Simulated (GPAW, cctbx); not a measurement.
## ScPt3: deformation density and structure factors from DFT

Question: by how much does bonding change the X-ray structure factors of ScPt3, and what does a routine refinement make of it?

The structure was built from the Cu3Au structure type, with a starting volume within about 10 % of a database entry's, and then relaxed; it need not be the stable form. All numbers below are calculated.

### 1. Find the equilibrium geometry

The density hangs on the geometry, so cell and atoms are relaxed first, with the symmetry held. The cutoff is set higher than for the density because stress converges slowly with plane waves.

Settings: GPAW 26.7.0, PBE, 570 eV, 5×5×5 k-points, Fermi–Dirac width 0.1 eV, BFGS to 0.03 eV/Å.

```text
cell
1.0
     3.959903009    0.000000000    0.000000000
     0.000000000    3.959903009    0.000000000
     0.000000000    0.000000000    3.959903009
Sc Pt
1 3
Direct
0.000000000 0.000000000 0.000000000
0.000000000 0.500000000 0.500000000
0.500000000 0.000000000 0.500000000
0.500000000 0.500000000 0.000000000
```

```console
$ OMP_NUM_THREADS=1 mpirun -n 4 gpaw python run.py > gpaw.log
```

```text
BFGS:    0      -28.133093        0.751197
BFGS:    1      -28.154585        0.576758
BFGS:    2      -28.186919        0.029114
cell  4.0059 4.0059 4.0059  90.00 90.00 90.00
volume 64.284 A^3, largest force 0.000 eV/A, largest stress 0.29 GPa
```

After 2 steps the volume has changed by +3.5 % and the energy by -0.054 eV; the largest stress left is 0.29 GPa. It took 34 s on 4 cores of Arm Neoverse N1 (shared host), peak memory 0.73 GiB.

Relaxed structure: Pm-3m (no. 221), a = 4.0059 Å, b = 4.0059 Å, c = 4.0059 Å, α = 90.00°, β = 90.00°, γ = 90.00°.

```
atom  mult.  x    y    z
 Pt1      3  0  1/2  1/2
 Sc1      1  0    0    0
```

### 2. Density and charge transfer

X-rays see the whole electron density, so the PAW density is rebuilt with its core regions. Subtracting spherical free atoms from the same code cancels the cores and leaves the deformation density Δρ, the part due to bonding.

Settings: PBE, 450 eV, 6×6×6 k-points, Fermi–Dirac width 0.1 eV; primitive cell of 4 atoms.

```console
$ OMP_NUM_THREADS=1 mpirun -n 4 gpaw python run.py > gpaw.log
```

```text
|iter:   1|       0s |  -30.892859 | +0.41 |       |
|iter:   2|       1s |  -29.917219 | -1.33 | -1.04 |
|iter:   3|       2s |  -28.250205 | -1.06 | -1.14 |
...
|iter:   9|       6s |  -28.110430c| -5.74 | -4.65c|
|iter:  10|       7s |  -28.110432c| -6.60 | -4.99c|
|iter:  11|       8s |  -28.110431c| -7.43c| -5.46c|
```

```text
grid (40, 40, 40)  electrons 255.000  moved by bonding 1.061 e
deformation density beyond 0.5 A of the nuclei: max 0.194, min -0.250 e/A^3
atom        x       y       z   Voronoi charge  moment
Pt1    0.0000  0.5000  0.5000      0.003       0.00
Pt2    0.5000  0.0000  0.5000      0.003       0.00
Pt3    0.5000  0.5000  0.0000      0.003       0.00
Sc4    0.0000  0.0000  0.0000     -0.009       0.00
mean inner potential of superposed free atoms 30.799 V
total magnetic moment 0.000 muB
```

Deformation density in a plane through the shortest contact of the Pt atom at the origin, in 0.01 e/Å³ (clipped at ±99); x from -1.6 to 4.4 Å, y from 2.4 down to -2.4 Å:

```text
  3   3  -3  -8 -12  10  -3   2   2  -3  10 -12  -8  -3   3   3
  3   3   1  -3 -10  -3  -1   1   1  -1  -3 -10  -3   1   3   3
  2   2   3   3   3   2   1   1   1   1   2   3   3   3   2   2
  2   2   3   3   2   2   1   1   1   1   2   2   3   3   2   2
  3   3   0  -3 -12  -3  -1   1   1  -1  -3 -12  -3   0   3   3
  3   3  -3  -8   .  12  -3   2   2  -3  12   .  -8  -3   3   3
  3   2 -12   .   .   . -11   2   2 -11   .   .   . -12   2   3
  2   2  -3  14   .  -8  -3   3   3  -3  -8   .  14  -3   2   2
  1   1  -2  -3 -12  -3   0   3   3   0  -3 -12  -3  -2   1   1
  1   1   1   2   2   3   3   2   2   3   3   2   2   1   1   1
  1   1   1   2   3   3   3   2   2   3   3   3   2   1   1   1
  1   1  -1  -4 -10  -3   1   3   3   1  -3 -10  -4  -1   1   1
  2   2  -3  10 -13  -8  -3   3   3  -3  -8 -13  10  -3   2   2
```

Atoms in or within 0.15 Å of the plane: Pt (0.0, 0.0), Pt (2.8, 0.0) Å. Dots mark points within about 0.45 Å of a nucleus; large values next to them are atomic features.

Hardly any net charge crosses the Voronoi midplanes, which need not mean no transfer: free-atom tails already reach into the neighbours' cells. Along the shortest contact from the Pt atom at the map's origin, Pt–Pt at 2.83 Å, Δρ is +0.05 e/Å³ at the midpoint: little piles up between the atoms, as is usual in a metallic crystal, which this run finds. At the midpoints of other shortest contacts it is +0.03 (Pt–Sc, 2.83 Å) e/Å³. Point values carry grid noise of about 0.01 e/Å³. The run needed 11 iterations, 17 s.

### 3. From the density to structure factors

The Fourier components of Δρ, added to those of the free atoms, give the static X-ray structure factors; the Mott–Bethe relation turns them into the Fourier components V of the potential that fast electrons feel.

```text
static structure factors of the conventional cell: F in electrons, V (Mott-Bethe) in volts
   h  k  l      d  |F| table  |F| free   |F| DFT   change   |V| free  |V| DFT  change %
   0  1  0  4.0059    54.841    54.760    54.624   -0.136     2.563    2.719      6.1
   0  1  1  2.8326    52.361    52.347    52.306   -0.041     2.662    2.685      0.9
   1  1  1  2.3128   209.610   209.460   208.854   -0.606    17.369   17.600      1.3
   0  2  0  2.0030   200.816   200.638   200.089   -0.549    15.550   15.707      1.0
   0  2  1  1.7915    47.177    47.118    47.078   -0.040     2.261    2.271      0.4
   1  2  1  1.6354    45.913    45.840    45.717   -0.123     2.128    2.152      1.1
   0  2  2  1.4163   175.960   175.788   175.788   -0.000    11.329   11.329      0.0
   1  2  2  1.3353    42.795    42.731    42.700   -0.031     1.814    1.818      0.2
   0  3  0  1.3353    42.795    42.731    42.654   -0.077     1.814    1.824      0.5
   0  3  1  1.2668    41.911    41.858    41.919    0.060     1.732    1.726     -0.4
   1  3  1  1.2078   163.138   163.105   163.220    0.115     9.559    9.547     -0.1
   2  2  2  1.1564   159.551   159.556   159.642    0.086     9.101    9.092     -0.1
   0  3  2  1.1110    39.581    39.561    39.609    0.048     1.535    1.531     -0.3
   1  3  2  1.0706    38.891    38.878    38.950    0.072     1.481    1.475     -0.4
```

The largest X-ray change is -0.61 e on 111, 0.3 % of |F|. For electrons V goes as (Z − F)/g², so a change of F counts against Z − F, which is small at low angle and wherever the atoms' terms cancel: |V| of 010 moves by +6.1 % (2.56 to 2.72 V) against -0.2 % in |F|. The tabulated Hartree–Fock atoms differ from the free DFT atoms by up to 0.18 e, so the choice of reference atom matters too.

### 4. What a spherical-atom refinement makes of it

Routine crystallography fits spherical atoms. To see the bias, intensities are simulated from tabulated atoms plus the DFT change ΔF, so that bonding alone can misfit (4168 reflections of the full sphere, merged to the counts below, to 0.4 Å, 1.5 % proportional noise plus counting noise, assumed isotropic U as listed, Δρ smeared by the mean U) and refined with cctbx over different ranges.

```csv
range,data,R1,GooF,U Pt1 (true 0.0071),U Sc1 (true 0.0116),largest shift (Å),"Δρ max, min (e/Å³)"
all data,142,0.0025,0.89,0.0071,0.0116,0.0000,"0.39, -0.44"
"low resolution, d > 0.84",23,0.0025,1.29,0.0072,0.0120,0.0000,"0.20, -0.11"
"high order, d < 0.75",112,0.0024,0.80,0.0071,0.0116,0.0000,"0.30, -0.50"
"occupancies free, d > 0.7",34,0.0023,1.12,0.0072,0.0120,0.0000,"0.26, -0.13"
```

With all data GooF is 0.89, so at this noise the bonding hardly shows; the top residual peak, near noise level, lies 1.13 Å from Pt and 2.18 Å from Pt. No U is off by more than 3 s.u. at low resolution. Symmetry fixes every coordinate, so the shifts are zero by construction. With Pt1 held at 1 and the scale free, the other occupancies refine to Sc1 1.005(0.008), within three s.u. of full.

### 5. Answer

Bonding moves 1.06 e in the primitive cell of ScPt3 and changes the structure factors of the conventional cell in the table above by at most 0.61 e (111, 0.3 %). The shortest bond, Pt–Pt, has Δρ = +0.05 e/Å³ at its midpoint, with no localised bond charge. With all data GooF is 0.89, so at this noise the bonding hardly shows. Limits: static density, frozen cores, no spin–orbit coupling.

[Outputs are excerpts: Python notices, other lines and further rows are left out; steps that failed or that the build refused (PBEsol, TPSS) are not shown.]

[Logs are printed without paths, hosts, clocks, repeated set-up lines and the standing remarks that a program may print on its own settings, such as how far it seeks lower states.]
